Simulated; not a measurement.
# Simulated STM of Ru(0001)-(2x1)-Si surface alloy, part 2 of 2

Aim: Tersoff-Hamann images and vacuum spectra of Ru(0001)-(2x1)-Si surface alloy.

Plane-wave DFT, PBE-D3(BJ), built-in PAW (the session's first sound run).

So far, work function, upper face (eV): step 2 (relaxation) 4.60.

### Step 3. Band densities for the images (continued)

Band density in the ca plane at fractional y = 0.000, with atoms of Ru and Si within 0.2 Å of it.

Ten steps, logarithmic in the rise over the least value, from '0' (0.00 Å⁻³) to '9' (0.63 Å⁻³), each cell a mean:
```
00112233223467763122214789875321000000000000
00122344432356543234422478753210000000000000
00123445532233322356532345532110000000000000
00123456542122222356532233321100000000000000
00123445432344432344432222221100000000000000
00122333322466653223222222221100000000000000
00122222223577763111112111222100000000000000
00122333223577763112222111222100000000000000
00123344432355543233332222221100000000000000
00123455542123322345432233321100000000000000
00123456642122212345532345432110000000000000
00123445532245432345422478653210000000000000
00122333322467652233313689875321000000000000
00112222223577763112115899986421000000000000
```
Columns run along c (16.0 Å, from fractional 0.24 to 0.92 of the cell), rows up along a (5.4 Å). Atoms in or near the plane, at fractional coordinates: Ru at (0.45, 0.00), Ru at (0.45, 0.50), Ru at (0.63, 0.01), Si at (0.62, 0.50).

Band density in the ca plane at fractional y = 0.000, with atoms of Ru and Si within 0.2 Å of it.

Values in units of 1e-1 Å⁻³, 8 rows by 16 columns, each cell a mean:
```
0.0 0.3 0.7 0.5 2.3 2.3 0.4 0.4 2.8 6.8 0.9 0.1 0.0 0.0 0.0 0.0
0.0 0.4 1.7 1.1 0.6 0.6 1.1 1.2 0.6 1.3 0.3 0.0 0.0 0.0 0.0 0.0
0.0 0.4 1.4 0.9 0.9 1.0 0.9 1.0 0.3 0.4 0.1 0.0 0.0 0.0 0.0 0.0
0.0 0.3 0.5 0.4 3.2 2.8 0.3 0.3 0.3 0.3 0.2 0.0 0.0 0.0 0.0 0.0
0.0 0.3 0.7 0.5 2.6 2.3 0.4 0.5 0.3 0.3 0.2 0.0 0.0 0.0 0.0 0.0
0.1 0.4 1.8 1.1 0.6 0.6 1.1 1.3 0.4 0.6 0.2 0.0 0.0 0.0 0.0 0.0
0.1 0.4 1.5 0.9 0.9 0.8 0.9 1.0 1.3 3.5 0.5 0.0 0.0 0.0 0.0 0.0
0.0 0.3 0.6 0.4 3.2 2.6 0.3 0.3 4.5 9.4 1.5 0.1 0.0 0.0 0.0 0.0
```
Columns run along c (16.0 Å, from fractional 0.24 to 0.92 of the cell), rows up along a (5.4 Å). Atoms in or near the plane, at fractional coordinates: Ru at (0.45, 0.00), Ru at (0.45, 0.50), Ru at (0.63, 0.01), Si at (0.62, 0.50).

By hand: a state at energy E under a flat barrier decays with κ = 0.512 √(barrier in eV) Å⁻¹. For the window at +0.2 V the mean barrier is 4.58 − (+0.10) = 4.48 eV, so κ = 1.08 Å⁻¹ for states at the zone centre; the fit gives 1.09 Å⁻¹. The two agree.

Over the biases and setpoints the corrugation runs from 0.32 to 0.60 Å.

### Step 4. The same run with other settings

A run with a changed input: it repeats the earlier run that gave the images with kpoints.mp_grid.grid from [12, 24, 1] to [3, 6, 1]; its output block differs too.

input.yaml reads:

```yaml
crystal:
  lattice:
    - [5.4, 0.0, 0.0]
    - [1.35, 2.3382685902, 0.0]
    - [0.0, 0.0, 23.7152]
  atoms:
    - { symbol: Ru, position: [0.33333333, 0.66666667, 0.3584199163] }
    - { symbol: Ru, position: [0.83333333, 0.66666667, 0.3584199163] }
    - { symbol: Ru, position: [0.0, 0.0, 0.4485899339] }
    - { symbol: Ru, position: [0.5, 0.0, 0.4485899339] }
    - { symbol: Ru, position: [0.3280258024, 0.6719741976, 0.5373359229] }
    - { symbol: Ru, position: [0.8323601423, 0.6676398577, 0.5382946882] }
    - { symbol: Ru, position: [0.0136042899, -0.0136042899, 0.6294506353] }
    - { symbol: Si, position: [0.4985827934, 0.0014172066, 0.623924062] }
kpoints:
  mp_grid: { grid: [3, 6, 1] }
hamiltonian:
  xc: pbe
  dispersion: d3bj
scf:
  occupations: { method: fermi_dirac, width: 0.05 }
  convergence: { dr2_threshold: 1.0e-09 }
  n_extra_bands: 18
efield:
  axis: 3
  dipole_correction: true
  ramp_position: 0.97
  ramp_width: 0.06
output:
  band_densities: [{ e_range: [-0.7, 0] }, { e_range: [0, 0.7] }]
  write_potential: true
  write_density: true
  volumetric_format: npy
```

Started as:

```
dft run input.yaml --threads 2 --pin off --max-ram 3072MiB --backend cpu --events-out ev --progress --plain --runs-dir out
```

Wall time 4.4 s (2 threads of AMD EPYC 9R45, shared host); peak memory 0.69 GiB.

```
                                      quantity  this run  earlier run  difference
                work function, upper face (eV)     4.496        4.576      -0.080
                work function, lower face (eV)     4.938        5.133       -0.20
                 dipole along the normal (e·Å)   0.03081      0.03886     -0.0080
                decay constant at -0.7 V (Å⁻¹)     1.182        1.177      0.0051
corrugation at -0.7 V, setpoint from 3.5 Å (Å)    0.4568       0.4655     -0.0086
                decay constant at +0.7 V (Å⁻¹)     1.106        1.097      0.0092
corrugation at +0.7 V, setpoint from 3.5 Å (Å)    0.4647       0.4497       0.015
```

What moves beyond 0.01 in its unit (for the dipole 0.5 % and 5e-5 e·Å, for corrugations under 0.1 Å a tenth of their size): dipole along the normal (-0.00805 e·Å), work function, lower face (-0.196 eV), work function, upper face (-0.0804 eV) and corrugation at +0.7 V, setpoint from 3.5 Å (+0.015 Å).

The change shows in the results, which are not taken further.

### Step 5. Varying the input

An input spoilt on purpose, to show how the run answers: it repeats the earlier run that gave the images with efield.axis from 3 to 0, and scf.max_iter set to 60; its output block differs too.

input.yaml, as its differences from that of step 4:

```diff
@@ -15,3 +15,3 @@
 kpoints:
-  mp_grid: { grid: [3, 6, 1] }
+  mp_grid: { grid: [12, 24, 1] }
 hamiltonian:
@@ -23,4 +23,5 @@
   n_extra_bands: 18
+  max_iter: 60
 efield:
-  axis: 3
+  axis: 0
   dipole_correction: true
```

It took 0.02 s on 2 threads; peak memory 0.043 GiB.

The program refused the input before any cycle.

The program's message: “Error: invalid value for `efield.axis`: must be in [1, 3]; got 0”

The fault put into the input: an axis of 0, outside the range 1 to 3.

### Step 6. Outcome

```yaml
work_function: 4.58 eV
filled_states_sample_bias_minus_0p2_v_setpoint_the_mean_density_at_3p5_a: corrugation 0.60 Å, highest over Ru
filled_states_sample_bias_minus_0p7_v_setpoint_the_mean_density_at_3p5_a: corrugation 0.47 Å, highest over Ru
filled_states_sample_bias_minus_1p5_v_setpoint_the_mean_density_at_3p5_a: corrugation 0.40 Å, highest over Ru
empty_states_sample_bias_plus_0p2_v_setpoint_the_mean_density_at_3p5_a: corrugation 0.32 Å, highest over Ru
empty_states_sample_bias_plus_0p7_v_setpoint_the_mean_density_at_3p5_a: corrugation 0.45 Å, highest over Ru
empty_states_sample_bias_plus_1p5_v_setpoint_the_mean_density_at_3p5_a: corrugation 0.48 Å, highest over Ru
```

**Reading.** The bright spots lie over Ru in the filled states and over Ru in the empty states, with corrugations from 0.32 to 0.60 Å. Between 3 and 5 Å the density falls as exp(−2κz) with κ from 1.08 to 1.20 Å⁻¹, so the current drops by a factor of 8.6 to 11 per ångström. The Tersoff-Hamann model takes an s-wave tip and leaves out forces between tip and sample. The in-plane cell was held at the value typed in, not relaxed. Spin-orbit coupling is left out, which matters for the bands of elements this heavy.

[Logs are printed without paths, hosts, clocks, repeated set-up lines and the standing remarks that a program may print on its own settings, such as how far it seeks lower states.]

[Hosts, paths, dates, database ids (printed as entryN), source tags and the programs' standing remarks are cut or masked in the printed files.]
